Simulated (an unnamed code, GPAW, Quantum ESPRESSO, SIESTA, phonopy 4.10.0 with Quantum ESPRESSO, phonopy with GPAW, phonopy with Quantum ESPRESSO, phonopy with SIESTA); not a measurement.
# TlGeH3 (Pm-3m): frozen phonons in the unit cell

Aim: the zone-centre modes of TlGeH3 (Pm-3m) from the forces on displaced atoms, in more than one program.

Method: DFT LDA, scalar-relativistic, plane waves, PseudoDojo norm-conserving pseudopotentials (first level), in Quantum ESPRESSO 7.5.

The structure was built from a prototype and need not be the compound's stable phase.

## 1. Starting point

It takes space group Pm-3m (No. 221, cubic). The conventional cell has a = 4.410 Å, b = 4.410 Å, c = 4.410 Å, α = 90.00°, β = 90.00°, γ = 90.00°. Nearest to Tl lie 12 H at 3.12 Å. Nearest to Ge lie 6 H at 2.21 Å. Nearest to H lie 2 Ge at 2.21 Å. Farther neighbours are not listed.

## 2. A first look

A cheap run with smearing and empty bands tells whether the crystal has a gap, which sets the smearing width and the k meshes later on.

This step: DFT LDA, scalar-relativistic, plane waves, PAW; PAW set soft_1 (unnamed code).

Contents of input.yaml:

```yaml
crystal:
  lattice:
    - [4.41, 0.0, 0.0]
    - [0.0, 4.41, 0.0]
    - [0.0, 0.0, 4.41]
  atoms:
    - { symbol: Tl, position: [0.0, 0.0, 0.0] }
    - { symbol: Ge, position: [0.5, 0.5, 0.5] }
    - { symbol: H, position: [0.5, 0.5, 0.0] }
    - { symbol: H, position: [0.5, 0.0, 0.5] }
    - { symbol: H, position: [0.0, 0.5, 0.5] }
kpoints:
  mp_grid: { grid: [4, 4, 4] }
hamiltonian:
  xc: lda
  pseudopotentials: { kind: paw, paw: { folder: soft_1 }, xc_functional: pbe }
scf:
  occupations: { method: gaussian, width: 0.1 }
output:
  forces: true
  stress: true
  eigenvalues: true
```

On the command line:

```console
> dft run input.yaml --threads 4 --pin off --max-ram 9216MiB --backend cpu --events-out ev --progress --plain --runs-dir out
```

Numbers of over 12 decimals in the logs are rounded to 6 here.

Log:

```text
Engine: dft, aarch64-unknown-linux-gnu
Pseudopotentials: kind: paw
Pseudopotential: Tl, paw, valence charge 13, recommended cutoff 420 eV (normal), soft_1/Tl.paw
Pseudopotential: Ge, paw, valence charge 14, recommended cutoff 420 eV (normal), soft_1/Ge.paw
Pseudopotential: H, paw, valence charge 1, recommended cutoff 420 eV (normal), soft_1/H.paw
Functional definition: SPW92
  exchange = slater_x
  correlation = pw_c
Crystal: 5 atoms, lattice volume = 85.766 Å³
Basis set: ecut = 420 eV, 1743 PW (Γ)
Bands: 20, of which v1, the nominal top of the filled ones, is band 15 counted from 1 (14 counted from 0)
Symmetry: 48 space group operations
Space group: Pm-3m (ITA 221), of the structure as read, at distance tolerance 4.4e-5 Å
k-points: 10 of 64
Non-local potential: Tl, projectors of the file, l = 0: 2, l = 1: 2, l = 2: 2, l = 3: 1
Non-local potential: Ge, projectors of the file, l = 0: 2, l = 1: 2, l = 2: 3, l = 3: 1
[...]
--- Forces (eV/Å), atoms counted from 1 ---
  atom   1  Tl    -0.00000000     0.00000000    -0.00000000
  atom   2  Ge     0.00000000    -0.00000000    -0.00000000
  atom   3  H     -0.00000000    -0.00000000    -0.00000000
  atom   4  H     -0.00000000    -0.00000000     0.00000000
  atom   5  H      0.00000000    -0.00000000     0.00000000
  max |Σ_I F_I| component: 1.65e-29 eV/Å
--- Stress (GPa, compression-positive) ---
       -8.321070       0.000000       0.000000
       -0.000000      -8.321070       0.000000
        0.000000       0.000000      -8.321070
  P = ⅓ Tr σ = -8.3211 GPa (-83.211 kbar)
--- Band table (eV; the first three rows and the last of 10) ---
  k-point 0: bands = [... 11 lower, -0.4545, 3.1626, 3.1626, 4.3658, 4.3658, 4.3658, 7.3788, 9.5756, ... 1 higher]
  k-point 1: bands = [... 11 lower, -1.1337, 1.9557, 3.2131, 4.7545, 4.7545, 5.5176, 7.3484, 8.6907, ... 1 higher]
  k-point 2: bands = [... 11 lower, -2.2114, 2.1876, 3.2659, 4.1096, 5.3490, 5.3490, 7.6366, 7.6366, ... 1 higher]
  k-point 9: bands = [... 11 lower, -0.3893, 0.7368, 0.7368, 0.7368, 4.8352, 4.8352, 4.8352, 11.8034, ... 1 higher]
[key lines of the parts left out:]
SCF converged after 8 iterations
Free energy (F): -15407.734965 eV
Fermi energy:    4.721378 eV
```

Run time: 0.48 s. Hardware: 4 threads of Arm Neoverse V2, shared host; peak memory 0.33 GiB.

Numbers from this step:

```
pressure          : -8.321 GPa
volume per atom   : 17.15 Å³
gap on the k-mesh : 0 eV
```

No gap opens on this mesh, so smearing is kept; the start stands at -8.3 GPa.

## 3. Relaxing the cell, Quantum ESPRESSO LDA

A level has its own equilibrium cell, which is sought here; levels that aren't relaxed below take the first one's cell. Plane waves with PseudoDojo NC potentials: the basis doesn't move with the atoms and converges with the cutoff.

This step: DFT LDA, scalar-relativistic, plane waves, PseudoDojo norm-conserving pseudopotentials (Quantum ESPRESSO 7.5).

Contents of relax.py:

```python
import os
import numpy as np
from ase.io import read, write
from ase.calculators.espresso import Espresso, EspressoProfile
from ase.constraints import FixSymmetry
from ase.optimize import BFGS
from ase.filters import FrechetCellFilter

def calculator(label):
    return Espresso(profile=EspressoProfile(command='mpirun -n 4 pw.x -nk 4', pseudo_dir=os.path.abspath('pseudo')), directory=label,
                    pseudopotentials={'Tl': 'Tl.upf', 'Ge': 'Ge.upf', 'H': 'H.upf'}, kpts=(8, 8, 8),
                    input_data=dict(ecutwfc=81.0, ecutrho=324.0, occupations='smearing', smearing='fd', degauss=0.00735, conv_thr=1e-10,
                                    mixing_beta=0.7, electron_maxstep=200, tprnfor=True, tstress=True, disk_io='none'))

atoms = read('POSCAR')
atoms.set_constraint(FixSymmetry(atoms, symprec=1e-3))
atoms.calc = calculator('relax')
opt = BFGS(FrechetCellFilter(atoms), trajectory='relax.traj')
if not opt.run(fmax=0.002, steps=80):
    raise RuntimeError('relaxation not converged')
print('cell', atoms.cell.cellpar().round(4), 'volume per atom', round(atoms.get_volume() / len(atoms), 4))
```

Contents of POSCAR:

```
Tl Ge H 
 1.0000000000000000
     4.4100000000000001    0.0000000000000000    0.0000000000000000
     0.0000000000000000    4.4100000000000001    0.0000000000000000
     0.0000000000000000    0.0000000000000000    4.4100000000000001
 Tl  Ge  H  
   1   1   3
Direct
  0.0000000000000000  0.0000000000000000  0.0000000000000000
  0.5000000000000000  0.5000000000000000  0.5000000000000000
  0.5000000000000000  0.5000000000000000  0.0000000000000000
  0.5000000000000000  0.0000000000000000  0.5000000000000000
  0.0000000000000000  0.5000000000000000  0.5000000000000000
```

On the command line:

```console
> python relax.py
```

Log:

```text
[clock times left out]
Step          Energy          fmax
BFGS:    0    -4123.310515        0.962507
BFGS:    1    -4123.349942        0.949725
BFGS:    2    -4123.856016        0.725336
BFGS:    3    -4124.204218        0.424839
BFGS:    4    -4124.346792        0.031058
BFGS:    5    -4124.347387        0.005311
BFGS:    6    -4124.347408        0.000032
cell [ 3.8901  3.8901  3.8901 90.     90.     90.    ] volume per atom 11.7735
```

The steps of the relaxation:

```
step  energy less that of the first step (eV)  volume (Å³)
   1                                   0.0000        85.77
   2                                  -0.0394        85.06
   3                                  -0.5455        75.44
   4                                  -0.8937        66.91
   5                                  -1.0363        59.35
   6                                  -1.0369        58.79
   7                                  -1.0369        58.87
```

```
conventional cell, symmetrised  before  after   change
                         a (Å)   4.410  3.890  -11.8 %
                         b (Å)   4.410  3.890  -11.8 %
                         c (Å)   4.410  3.890  -11.8 %
              volume (Å³/atom)   17.15  11.77  -31.4 %
```

The relaxed structure:

```
Tl Ge H
1.0
     3.89008    0.00000    0.00000
     0.00000    3.89008    0.00000
     0.00000    0.00000    3.89008
Tl Ge H
1 1 3
Direct
  0.00000 0.00000 0.00000
  0.50000 0.50000 0.50000
  0.50000 0.50000 0.00000
  0.50000 0.00000 0.50000
  0.00000 0.50000 0.50000
```

Numbers from this step:

```yaml
volume_per_atom: 11.77 Å³
```

The cutoff is raised for this step, since the stress converges more slowly than the forces and a low one would shrink the cell.

## 4. Displaced cells, Quantum ESPRESSO LDA (own cell)

At the zone centre all cells move alike, so single atoms of the unit cell are moved, by 0.01 Å along the few directions that symmetry leaves unlike.

Contents of forces.py:

```python
import os
import numpy as np
from ase.io import read, write
from ase.calculators.espresso import Espresso, EspressoProfile
from glob import glob

def calculator(label):
    return Espresso(profile=EspressoProfile(command='mpirun -n 4 pw.x -nk 4', pseudo_dir=os.path.abspath('pseudo')), directory=label,
                    pseudopotentials={'Tl': 'Tl.upf', 'Ge': 'Ge.upf', 'H': 'H.upf'}, kpts=(8, 8, 8),
                    input_data=dict(ecutwfc=70.0, ecutrho=280.0, occupations='smearing', smearing='fd', degauss=0.00735, conv_thr=1e-10,
                                    mixing_beta=0.7, electron_maxstep=200, tprnfor=True, tstress=False, disk_io='none'))

forces = []
for name in sorted(glob('POSCAR-*')):
    atoms = read(name, format='vasp')
    atoms.calc = calculator(name.replace('POSCAR', 'disp'))
    forces.append(atoms.get_forces())
    print(name, 'energy', round(atoms.get_potential_energy(), 6), 'eV  largest force', round(float(abs(forces[-1]).max()), 5), 'eV/A', flush=True)
np.save('forces.npy', np.array(forces))
```

Contents of POSCAR:

```
Tl Ge H 
 1.0000000000000000
     3.8900829999999993    0.0000000000000000    0.0000000000000000
     0.0000000000000000    3.8900829999999993    0.0000000000000000
     0.0000000000000000    0.0000000000000000    3.8900829999999993
 Tl  Ge  H  
   1   1   3
Direct
  0.0000000000000000  0.0000000000000000  0.0000000000000000
  0.5000000000000000  0.5000000000000000  0.5000000000000000
  0.5000000000000000  0.5000000000000000  0.0000000000000000
  0.5000000000000000  0.0000000000000000  0.5000000000000000
  0.0000000000000000  0.5000000000000000  0.5000000000000000
```

Contents of displace.py:

```python
import phonopy
from phonopy.interface.calculator import read_crystal_structure, write_supercells_with_displacements

cell, info = read_crystal_structure('POSCAR', interface_mode='vasp')
ph = phonopy.Phonopy(cell, supercell_matrix=[1, 1, 1], primitive_matrix='P')
ph.generate_displacements(distance=0.01)
write_supercells_with_displacements('vasp', ph.supercell, ph.supercells_with_displacements)
ph.save('phonopy_disp.yaml')
print(len(ph.supercells_with_displacements), 'displaced supercells of', len(ph.supercell), 'atoms')
```

On the command line:

```console
> python displace.py
> python forces.py
```

Log:

```text
POSCAR-001 energy -4124.333197 eV  largest force 0.01966 eV/A
POSCAR-002 energy -4124.333343 eV  largest force 0.03982 eV/A
POSCAR-003 energy -4124.333359 eV  largest force 0.02819 eV/A
```

The largest force components lie between 0.020 and 0.040 eV/Å.

## 5. Force constants by phonopy, Quantum ESPRESSO LDA (own cell)

Forces over shifts give the constants, symmetry fills in the rest, and the drift of the forces is removed so that the acoustic modes vanish at Γ.

Contents of phonons.py:

```python
import numpy as np
import phonopy

ph = phonopy.load('phonopy_disp.yaml', produce_fc=False, is_nac=False)
f = np.load('forces.npy')
ph.forces = f - f.mean(axis=1, keepdims=True)
ph.produce_force_constants()
ph.symmetrize_force_constants()
ph.run_qpoints([[0, 0, 0]])
print('THz', np.round(ph.qpoints.frequencies[0], 3))
ph.set_irreps([0, 0, 0], degeneracy_tolerance=0.05)
ph.show_irreps()
```

On the command line:

```console
> python phonons.py
```

Log:

```text
THz [-30.415 -30.415 -30.415  -0.     -0.      0.      2.881   2.881   2.881
  16.858  16.858  16.858  17.519  17.519  17.519]

-------------------------------
  Irreducible representations
-------------------------------
q-point: [0. 0. 0.]
Point group: m-3m
Point group at q-point: m-3m

Original rotation matrices:

     1         2         3         4         5         6
 --------  --------  --------  --------  --------  --------
  1  0  0  -1  0  0   0 -1  0   0  1  0  -1  0  0   1  0  0
  0  1  0   0 -1  0   1  0  0  -1  0  0   0 -1  0   0  1  0
  0  0  1   0  0 -1   0  0  1   0  0 -1   0  0  1   0  0 -1

     7         8         9        10        11        12
 --------  --------  --------  --------  --------  --------
  0  1  0   0 -1  0   1  0  0  -1  0  0   0 -1  0   0  1  0
 -1  0  0   1  0  0   0 -1  0   0  1  0  -1  0  0   1  0  0
  0  0  1   0  0 -1   0  0 -1   0  0  1   0  0 -1   0  0  1

    13        14        15        16        17        18
 --------  --------  --------  --------  --------  --------
 -1  0  0   1  0  0   0  1  0   0 -1  0   0  0  1   0  0 -1
  0  1  0   0 -1  0   1  0  0  -1  0  0   1  0  0  -1  0  0
  0  0 -1   0  0  1   0  0 -1   0  0  1   0  1  0   0 -1  0

    19        20        21        22        23        24
 --------  --------  --------  --------  --------  --------
  0  0  1   0  0 -1   0  0  1   0  0 -1   0  0  1   0  0 -1
  0 -1  0   0  1  0  -1  0  0   1  0  0   0  1  0   0 -1  0
  1  0  0  -1  0  0   0 -1  0   0  1  0  -1  0  0   1  0  0

    25        26        27        28        29        30
 --------  --------  --------  --------  --------  --------
  0  0 -1   0  0  1   0  0 -1   0  0  1   0  0 -1   0  0  1
  1  0  0  -1  0  0   0 -1  0   0  1  0  -1  0  0   1  0  0
  0 -1  0   0  1  0  -1  0  0   1  0  0   0  1  0   0 -1  0

    31        32        33        34        35        36
 --------  --------  --------  --------  --------  --------
  0  0 -1   0  0  1   0  1  0   0 -1  0   1  0  0  -1  0  0
[...]
37        38        39        40        41        42
 --------  --------  --------  --------  --------  --------
[...]
43        44        45        46        47        48
 --------  --------  --------  --------  --------  --------
[...]
Transformation matrix:

 1.000  0.000  0.000
 0.000  1.000  0.000
 0.000  0.000  1.000

Rotation matrices after transformation matrix:

     E         i        C4        S4       C4^2       sgh
 --------  --------  --------  --------  --------  --------
[...]
C4        S4       C4^2       sgh       C2        sgd
 --------  --------  --------  --------  --------  --------
[...]
C4^2       sgh       C2        sgd       C3        S6
 --------  --------  --------  --------  --------  --------
[...]
C2        sgd       C3        S6        C4        S4
 --------  --------  --------  --------  --------  --------
[...]
C3        S6        C2        sgd       C3        S6
 --------  --------  --------  --------  --------  --------
[...]
C4        S4        C3        S6        C4        S4
 --------  --------  --------  --------  --------  --------
[...]
0  1  0   0 -1  0   0  0  1   0  0 -1   0  0  1   0  0 -1
  1  0  0  -1  0  0   1  0  0  -1  0  0   0 -1  0   0  1  0

    C3        S6        C2        sgd       C3        S6
 --------  --------  --------  --------  --------  --------
  0 -1  0   0  1  0  -1  0  0   1  0  0   0 -1  0   0  1  0
  0  0  1   0  0 -1   0  0  1   0  0 -1   0  0 -1   0  0  1
 -1  0  0   1  0  0   0  1  0   0 -1  0   1  0  0  -1  0  0

    C2        sgd       C3        S6        C4        S4
 --------  --------  --------  --------  --------  --------
 -1  0  0   1  0  0   0  1  0   0 -1  0   1  0  0  -1  0  0
  0  0 -1   0  0  1   0  0 -1   0  0  1   0  0 -1   0  0  1
  0 -1  0   0  1  0  -1  0  0   1  0  0   0  1  0   0 -1  0

Character table:

  1 ( -30.415): T1u
    ( 3,   0.0) ( 3, 180.0) ( 1,   0.0) ( 1, 180.0) ( 1, 180.0) ( 1,   0.0)
    ( 1,   0.0) ( 1, 180.0) ( 1, 180.0) ( 1,   0.0) ( 1, 180.0) ( 1,   0.0)
    ( 1, 180.0) ( 1,   0.0) ( 1, 180.0) ( 1,   0.0) ( 0,   0.0) ( 0,   0.0)
    ( 1, 180.0) ( 1,   0.0) ( 0,   0.0) ( 0,   0.0) ( 1,   0.0) ( 1, 180.0)
    ( 0,   0.0) ( 0,   0.0) ( 1, 180.0) ( 1,   0.0) ( 0,   0.0) ( 0,   0.0)
    ( 1,   0.0) ( 1, 180.0) ( 0,   0.0) ( 0,   0.0) ( 1,   0.0) ( 1, 180.0)
    ( 0,   0.0) ( 0,   0.0) ( 1, 180.0) ( 1,   0.0) ( 0,   0.0) ( 0,   0.0)
    ( 1, 180.0) ( 1,   0.0) ( 0,   0.0) ( 0,   0.0) ( 1,   0.0) ( 1, 180.0)

  4 (  -0.000): T1u
    ( 3,   0.0) ( 3, 180.0) ( 1,   0.0) ( 1, 180.0) ( 1, 180.0) ( 1,   0.0)
    ( 1,   0.0) ( 1, 180.0) ( 1, 180.0) ( 1,   0.0) ( 1, 180.0) ( 1,   0.0)
    ( 1, 180.0) ( 1,   0.0) ( 1, 180.0) ( 1,   0.0) ( 0,   0.0) ( 0,   0.0)
    ( 1, 180.0) ( 1,   0.0) ( 0,   0.0) ( 0,   0.0) ( 1,   0.0) ( 1, 180.0)
    ( 0,   0.0) ( 0,   0.0) ( 1, 180.0) ( 1,   0.0) ( 0,   0.0) ( 0,   0.0)
    ( 1,   0.0) ( 1, 180.0) ( 0,   0.0) ( 0,   0.0) ( 1,   0.0) ( 1, 180.0)
    ( 0,   0.0) ( 0,   0.0) ( 1, 180.0) ( 1,   0.0) ( 0,   0.0) ( 0,   0.0)
    ( 1, 180.0) ( 1,   0.0) ( 0,   0.0) ( 0,   0.0) ( 1,   0.0) ( 1, 180.0)

  7 (   2.881): T1u
[...]
10 (  16.858): T1u
[...]
13 (  17.519): T2u
    ( 3,   0.0) ( 3, 180.0) ( 1, 180.0) ( 1,   0.0) ( 1, 180.0) ( 1,   0.0)
    ( 1, 180.0) ( 1,   0.0) ( 1, 180.0) ( 1,   0.0) ( 1,   0.0) ( 1, 180.0)
    ( 1, 180.0) ( 1,   0.0) ( 1,   0.0) ( 1, 180.0) ( 0,   0.0) ( 0,   0.0)
    ( 1,   0.0) ( 1, 180.0) ( 0,   0.0) ( 0,   0.0) ( 1, 180.0) ( 1,   0.0)
    ( 0,   0.0) ( 0,   0.0) ( 1,   0.0) ( 1, 180.0) ( 0,   0.0) ( 0,   0.0)
    ( 1, 180.0) ( 1,   0.0) ( 0,   0.0) ( 0,   0.0) ( 1, 180.0) ( 1,   0.0)
    ( 0,   0.0) ( 0,   0.0) ( 1,   0.0) ( 1, 180.0) ( 0,   0.0) ( 0,   0.0)
    ( 1,   0.0) ( 1, 180.0) ( 0,   0.0) ( 0,   0.0) ( 1, 180.0) ( 1,   0.0)
```

Worked out from the results:

- highest optical zone-centre mode (no LO-TO term): 584.4 cm⁻¹
- lowest optical zone-centre mode: -1015 cm⁻¹

No LO-TO term; unit eigenvectors of the mass-weighted matrix. Modes at Γ, with each element's share of the kinetic energy (negative means imaginary):

```
mode  frequency (cm⁻¹)  symmetry  Tl %  Ge %  H %
   1           -1014.5       T1u     0     1   99
   2           -1014.5       T1u     0     1   99
   3           -1014.5       T1u     0     1   99
   4               0.0       T1u    73    26    1
   5               0.0       T1u    73    26    1
   6               0.0       T1u    73    26    1
   7              96.1       T1u    27    71    2
   8              96.1       T1u    27    71    2
   9              96.1       T1u    27    71    2
  10             562.3       T1u     0     2   98
  11             562.3       T1u     0     2   98
  12             562.3       T1u     0     2   98
  13             584.4       T2u     0     0  100
  14             584.4       T2u     0     0  100
  15             584.4       T2u     0     0  100
```

Displacements in mode 2 (-1014.5 cm⁻¹), the largest set to 1:
```
Tl1  0.00  0.00  0.00
Ge2 -0.01  0.00  0.00
H3   0.01  0.00  0.00
H4   0.01  0.00  0.00
H5   1.00  0.00  0.00
```

Displacements in mode 12 (562.3 cm⁻¹), the largest set to 1:
```
Tl1  0.00  0.00  0.00
Ge2 -0.02  0.00  0.00
H3   1.00  0.00  0.00
H4   1.00  0.00  0.00
H5  -0.04  0.00  0.00
```

The lowest optical mode at Γ is imaginary, 1015i cm⁻¹.

## 6. Relaxing the cell, GPAW LDA

A level has its own equilibrium cell, which is sought here; levels that aren't relaxed below take the first one's cell. Plane waves don't move with the atoms and converge with the cutoff; the PAW setups add fixed atomic parts.

This step: DFT LDA, scalar-relativistic, plane waves, GPAW PAW setups (GPAW 26.7.0).

Contents of relax.py:

```python
import os
import numpy as np
from ase.io import read, write
from gpaw import GPAW, PW, FermiDirac
from ase.constraints import FixSymmetry
from ase.optimize import BFGS
from ase.filters import FrechetCellFilter

def calculator(label):
    return GPAW(mode=PW(850), xc='LDA', kpts={'size': (10, 10, 10), 'gamma': True}, occupations=FermiDirac(0.1),
                convergence={'forces': 1e-4, 'density': 1e-7}, maxiter=200, txt=label + '.txt')

atoms = read('POSCAR')
atoms.set_constraint(FixSymmetry(atoms, symprec=1e-3))
atoms.calc = calculator('relax')
opt = BFGS(FrechetCellFilter(atoms), trajectory='relax.traj')
if not opt.run(fmax=0.002, steps=80):
    raise RuntimeError('relaxation not converged')
print('cell', atoms.cell.cellpar().round(4), 'volume per atom', round(atoms.get_volume() / len(atoms), 4))
```

POSCAR is that of step 4.

On the command line:

```console
> mpirun -n 4 gpaw python relax.py
```

Log:

```text
[clock times left out]
Step          Energy          fmax
BFGS:    0      -17.128274        0.009496
BFGS:    1      -17.128279        0.009173
BFGS:    2      -17.128345        0.000040
cell [ 3.8932  3.8932  3.8932 90.     90.     90.    ] volume per atom 11.8018
cell [ 3.8932  3.8932  3.8932 90.     90.     90.    ] volume per atom 11.8018
cell [ 3.8932  3.8932  3.8932 90.     90.     90.    ] volume per atom 11.8018
cell [ 3.8932  3.8932  3.8932 90.     90.     90.    ] volume per atom 11.8018
```

Little changed from the start: no atom moved by 0.005 Å and no cell edge by 0.1 %.

Numbers from this step:

| Quantity | Value |
| --- | --- |
| volume per atom | 11.80 Å³ |

Its volume is 0.2 % above that of the first level. The cutoff is raised for this step, since the stress converges more slowly than the forces and a low one would shrink the cell.

(Continued in part 2 of 3.)

[Host names and launcher messages were left out of these logs when they were recorded.]

[Logs are printed without paths, hosts, clocks, repeated set-up lines and the standing remarks that a program may print on its own settings, such as how far it seeks lower states.]

[Hosts, paths, dates, database ids (printed as entryN), source tags and the programs' standing remarks are cut or masked in the printed files.]
